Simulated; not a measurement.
**MgCdTe2 (zincblende [001] superlattice) (P-4m2): the gap up the ladder of methods**

What gap does each level of theory give for MgCdTe2 (zincblende [001] superlattice) (P-4m2), and in what time?

Main program and level: unnamed code; density functionals, hybrids and G0W0, plane waves, PAW.

This is a report of a sequence of runs, with most program output left out.

The structure was built from a prototype and need not be the compound's stable phase.

### 1. Starting point

Symmetry: P-4m2, No. 115, tetragonal system. Conventional cell: a = 4.576 Å, b = 4.576 Å, c = 6.446 Å, α = 90.00°, β = 90.00°, γ = 90.00°. Nearest to Cd lie 4 Te at 2.81 Å. Nearest to Te lie 2 Mg at 2.79 Å and 2 Cd at 2.81 Å. Mg has 4 Te at 2.79 Å nearest. It derives from CdTe. Farther neighbours and most contacts between anions are not listed.

Structure file:

```cif
data_structure
_symmetry_space_group_name_H-M 'P 1'
_symmetry_Int_Tables_number 1
_cell_length_a 4.5764
_cell_length_b 4.5763
_cell_length_c 6.4456
_cell_angle_alpha 90.000
_cell_angle_beta 90.000
_cell_angle_gamma 90.000
_cell_volume 134.99
loop_
_atom_site_label
_atom_site_type_symbol
_atom_site_fract_x
_atom_site_fract_y
_atom_site_fract_z
_atom_site_occupancy
Cd1 Cd 0.00000 0.00000 0.12480 1
Te2 Te 0.50000 0.00000 0.37836 1
Mg3 Mg 0.50000 0.50000 0.62481 1
Te4 Te 0.00000 0.50000 0.87126 1
```

The structure was relaxed with PBEsol. The runs that relaxed it are not among those shown. Spin-orbit coupling is left out unless a step names it.

The logs state that the PAW files were generated under PBE.

### 2. PBEsol on the 6×6×4 mesh

Levels along a band path and on the mesh show where this functional puts the band edges.

This step: DFT, PBEsol, plane waves, PAW; PAW set soft_1.

The input, input.yaml:

```yaml
crystal:
  lattice:
    - [4.5763723604, 0.0, 0.0]
    - [0.0, 4.5763129281, 0.0]
    - [0.0, 0.0, 6.4455745465]
  atoms:
    - { symbol: Cd, position: [0.0, 0.0, 0.1247966976] }
    - { symbol: Te, position: [0.5, 0.0, 0.378355293] }
    - { symbol: Mg, position: [0.5, 0.5, 0.6248127342] }
    - { symbol: Te, position: [0.0, 0.5, 0.8712558523] }
kpoints:
  mp_grid: { grid: [6, 6, 4] }
  band_path:
    path:
      - [[0.0, 0.0, 0.0], [0.5, 0.0, 0.0], [0.5, 0.5, 0.0], [0.0, 0.5, 0.0], [0.0, 0.0, 0.0], [0.0, 0.0, 0.5], [0.5, 0.0, 0.5], [0.5, 0.5, 0.5], [0.0, 0.5, 0.5], [0.0, 0.0, 0.5]]
      - [[0.5, 0.0, 0.0], [0.5, 0.0, 0.5]]
      - [[0.0, 0.5, 0.0], [0.0, 0.5, 0.5]]
      - [[0.5, 0.5, 0.0], [0.5, 0.5, 0.5]]
    npoints: 10
hamiltonian:
  xc: pbesol
  pseudopotentials: { kind: paw, paw: { folder: soft_1 }, xc_functional: pbe }
scf:
  occupations: { method: fermi_dirac, width: 0.02 }
  n_extra_bands: 5
output:
  eigenvalues: true
  write_density: true
  write_potential: true
  elf: true
  volumetric_format: npy
```

Command:

```sh
dft run input.yaml --threads 4 --pin off --max-ram 17510MiB --backend cpu --events-out ev --progress --plain --runs-dir out
```

It took 14 s on 4 threads of Arm Neoverse V1, shared host; peak memory 0.65 GiB.

This step gave:

```
filled bands         : 31
gap                  : 1.423 eV
valence top at       : Γ
conduction bottom at : Γ
least direct gap     : 1.423 eV
```

Over mesh and path the gap is 1.423 eV, direct, at k = Γ. The program's warnings for this run: near symmetry operations not taken.

### 3. PBEsol+SOC on the 6×6×4 mesh

This run has two-component orbitals with spin-orbit coupling.

This step: DFT, PBEsol with spin-orbit coupling, plane waves, PAW; PAW set soft_1.

The input, input.yaml:

```yaml
crystal:
  lattice:
    - [4.5763723604, 0.0, 0.0]
    - [0.0, 4.5763129281, 0.0]
    - [0.0, 0.0, 6.4455745465]
  atoms:
    - { symbol: Cd, position: [0.0, 0.0, 0.1247966976] }
    - { symbol: Te, position: [0.5, 0.0, 0.378355293] }
    - { symbol: Mg, position: [0.5, 0.5, 0.6248127342] }
    - { symbol: Te, position: [0.0, 0.5, 0.8712558523] }
kpoints:
  mp_grid: { grid: [6, 6, 4] }
  band_path:
    path:
      - [0.0, 0.0, 0.0]
      - [0.5, 0.0, 0.0]
      - [0.5, 0.5, 0.0]
      - [0.0, 0.5, 0.0]
      - [0.0, 0.0, 0.5]
      - [0.5, 0.0, 0.5]
      - [0.5, 0.5, 0.5]
      - [0.0, 0.5, 0.5]
    npoints: 1
hamiltonian:
  xc: pbesol
  pseudopotentials: { kind: paw_fr, paw: { folder: soft_1 }, xc_functional: pbe }
scf:
  occupations: { method: fixed }
  n_extra_bands: 10
magnetization:
  noncollinear: true
  spin_orbit: true
output:
  eigenvalues: true
```

The job ended after 43 s (4 threads; peak memory 1.3 GiB; 2.8 min of CPU time).

Numbers from this step:

- gap: 1.158 eV
- valence top at: Γ
- conduction bottom at: Γ
- least direct gap: 1.158 eV

Over mesh and listed points the gap is 1.158 eV, direct, at k = Γ. PBEsol+SOC against PBEsol: 1.158 − 1.423 = −0.265 eV, with the same mesh, set of files (read in its fully relativistic form for the spin-orbit run) and cutoff, and both edges at the same k points. The spin-orbit run sees mesh and listed points alone, so its gap is an upper bound: the coupling can move an edge off these points, the more so as this crystal has no centre of inversion, and the change over the zone, its sign included where it is small, is not known. The program's warnings for this run: near symmetry operations not taken.

### 4. HSE06 on the 4×4×2 mesh

HSE06 mixes in a quarter of exact exchange at short range.

This step: DFT, HSE06, plane waves, PAW; PAW set soft_1.

Changes to input.yaml since step 3:

```diff
@@ -11,3 +11,3 @@
 kpoints:
-  mp_grid: { grid: [6, 6, 4] }
+  mp_grid: { grid: [4, 4, 2] }
   band_path:
@@ -24,11 +24,12 @@
 hamiltonian:
-  xc: pbesol
-  pseudopotentials: { kind: paw_fr, paw: { folder: soft_1 }, xc_functional: pbe }
+  xc: hse06
+  pseudopotentials: { kind: paw, paw: { folder: soft_1 } }
 scf:
   occupations: { method: fixed }
-  n_extra_bands: 10
-magnetization:
-  noncollinear: true
-  spin_orbit: true
+  n_extra_bands: 5
 output:
   eigenvalues: true
+  write_density: true
+  write_potential: true
+  elf: true
+  volumetric_format: npy
```

Wall time 51 s (4 threads); peak memory 2.4 GiB.

This step gave:

| Item | Value |
| --- | --- |
| gap | 2.398 eV |
| valence top at | Γ |
| conduction bottom at | Γ |
| least direct gap | 2.398 eV |
| exact-exchange fraction | 0.25 |

Over mesh and listed points the gap is 2.398 eV, direct, at k = Γ. HSE06 against PBEsol: 2.398 − 1.423 = +0.975 eV. The runs also differ in mesh (6×6×4 and 4×4×2), so how much of this comes from the functional alone is not known. The program's warnings for this run: near symmetry operations not taken.

### 5. G0W0@PBEsol, 4×4×2 mesh, 261 empty bands, screening to 90 eV, PAW set soft_1 files

G0W0 replaces the xc potential by a self-energy built once from the orbitals of the start. Levels are corrected in the window of bands that the input names, at points of the mesh.

This step: G0W0 on PBEsol, plane waves, PAW; PAW set soft_1.

The input, input.yaml:

```yaml
crystal:
  lattice:
    - [4.5763723604, 0.0, 0.0]
    - [0.0, 4.5763129281, 0.0]
    - [0.0, 0.0, 6.4455745465]
  atoms:
    - { symbol: Cd, position: [0.0, 0.0, 0.1247966976] }
    - { symbol: Te, position: [0.5, 0.0, 0.378355293] }
    - { symbol: Mg, position: [0.5, 0.5, 0.6248127342] }
    - { symbol: Te, position: [0.0, 0.5, 0.8712558523] }
kpoints:
  mp_grid: { grid: [4, 4, 2] }
hamiltonian:
  xc: pbesol
  pseudopotentials: { kind: paw, paw: { folder: soft_1 }, xc_functional: pbe }
scf:
  occupations: { method: fixed }
gw:
  n_empty_bands: 261
  ecut_chi: 90.0
  qp_bands: [v2, c2]
  qp_kpoints: band_edges
  screening: { model: contour_deformation }
```

The job ended after 2.4 min (4 threads; peak memory 1.6 GiB).

Numbers from this step:

```yaml
bands_summed: 292
rpa_eps_infinity_on_this_mesh_eigenvalues: 8.143, 9.299, 9.299
plane_waves_in_the_screening_matrix: 253
g0w0_gap_over_the_corrected_points: 2.338 eV
k_of_the_valence_top: 0, 0, 0
k_of_the_conduction_bottom: 0, 0, 0
starting_gap_on_the_mesh: 1.419 eV
z_at_the_valence_top: 0.7539
z_at_the_conduction_bottom: 0.7788
least_direct_g0w0_gap_over_the_corrected_points: 2.338 eV
```

Over 8 of 18 irreducible mesh points the G0W0 gap is 2.338 eV, direct, at k = Γ. The PBEsol gap of this run on the mesh is 1.419 eV. The two states that bound the G0W0 gap lie that far apart at the start, so the correction of the gap is 2.338 − 1.419 = +0.919 eV. The program's warnings for this run: near symmetry operations not taken.

### 6. Gap and time by level

Each gap is the least one over the points named; times are wall times on shared hosts, not benchmarks. A G0W0 time includes the run's own self-consistent start. Runs with listed points see these and the mesh alone, so an edge that moves elsewhere is missed. Rows marked * are further runs, not shown as steps, whose inputs differ from the G0W0 step on the same start in the columns given; solver thresholds can differ too.

| level | mesh | files, cutoff | bands summed, screening | points | gap (eV) | valence top | conduction bottom | least direct gap (eV) | time |
| --- | --- | --- | --- | --- | --- | --- | --- | --- | --- |
| PBEsol | 6×6×4 | soft_1 PAW, 420 eV | - | mesh and path | 1.423 | Γ | Γ | 1.423 | 14 s |
| PBEsol+SOC | 6×6×4 | soft_1 PAW, 420 eV | - | mesh and listed points | 1.158 | Γ | Γ | 1.158 | 43 s |
| HSE06 | 4×4×2 | soft_1 PAW, 420 eV | - | mesh and listed points | 2.398 | Γ | Γ | 2.398 | 51 s |
| G0W0@PBEsol* | 4×4×2 | soft_1 PAW, 420 eV | 97, 36 eV | 8 of 18 irreducible mesh points | 2.283 | Γ | Γ | 2.283 | 27 s |
| G0W0@PBEsol | 4×4×2 | soft_1 PAW, 420 eV | 292, 90 eV | 8 of 18 irreducible mesh points | 2.338 | Γ | Γ | 2.338 | 2.4 min |

### 7. Results

| Property | Result |
| --- | --- |
| PBEsol, over mesh and path | 1.423 eV |
| PBEsol+SOC, over mesh and listed points | 1.158 eV |
| HSE06, over mesh and listed points | 2.398 eV |
| G0W0@PBEsol (292 bands, 4×4×2), over 8 of 18 irreducible mesh points | 2.338 eV |
| known limits | finite bands, screening cutoff and k mesh; no spin-orbit coupling in G0W0; d shells not analysed; screening cutoff under 40 eV in some runs |

The rows run from 1.158 eV (PBEsol+SOC) to 2.398 eV (HSE06). They differ in mesh, bands and screening cutoff of G0W0 and the points over which the gap was sought as well as in level, so only pairs that share these are like for like. PBEsol+SOC against PBEsol: 1.158 − 1.423 = −0.265 eV, with the same mesh, set of files (read in its fully relativistic form for the spin-orbit run) and cutoff, and both edges at the same k points. The spin-orbit run sees mesh and listed points alone, so its gap is an upper bound: the coupling can move an edge off these points, the more so as this crystal has no centre of inversion, and the change over the zone, its sign included where it is small, is not known. G0W0@PBEsol (292 bands, 4×4×2) moves the gap of its own start on the mesh by 2.338 − 1.419 = +0.919 eV, between the same two levels. Both edges that PBEsol shows over mesh and path lie at k points where levels were corrected. Levels at other points were not corrected, so a lower G0W0 gap elsewhere in the zone is not ruled out. What spin-orbit coupling does to the G0W0 levels was not computed, so no sum with the G0W0 gap is formed. For G0W0@PBEsol: from 97 bands and 36 eV to 292 bands and 90 eV the gap moves by 2.338 − 2.283 = +0.055 eV; bands and screening cutoff rise together, so their parts are not told apart. Two runs can't test a law of convergence, so the limit is not known. For G0W0@PBEsol (292 bands, 4×4×2): the program's warnings for this run: near symmetry operations not taken. For the further run with 97 bands on the 4×4×2 mesh, the program warns: near symmetry operations not taken. The G0W0 runs are scalar-relativistic. One-shot GW is known to converge slowly in bands for compounds with shallow d shells. The cell holds Cd; the filling of the d shell and its place against the gap were not analysed here. No pair of G0W0 runs that differ in the mesh alone is shown (4×4×2 is a supercell whose nearest images lie 13 Å apart), so the error from the mesh is not known here. G0W0 is shown with one set of atomic data (soft_1 PAW), so the error from the files is not known here. A screening cutoff under 40 eV is crude: G0W0@PBEsol with 97 bands at 36 eV.

[Paths, hosts, dates, memory and timing lines, banners, echoed tables and standing remarks are left out of the program output.]

[Logs are printed without paths, hosts, clocks, repeated set-up lines and the standing remarks that a program may print on its own settings, such as how far it seeks lower states.]

[Runs of the session that timed out or met a known fault of the program may be left out.]

[Cells called generated may have been cut or substituted from an entry of the Crystallography Open Database or the Materials Project.]

[Hosts, paths, dates, database ids (printed as entryN), source tags and the programs' standing remarks are cut or masked in the printed files.]

[Where an RPA ε∞ is given, it is that of the G0W0 mesh and is not shown converged in it. Names of k-points follow the symmetry that the program found, which can be lower than the space group named. Band edges on a path are those of the sampled points; other points can move an edge, and change direct to indirect where valleys lie close.]

[Hybrid gaps are those of their k-mesh and are not shown converged in it.]
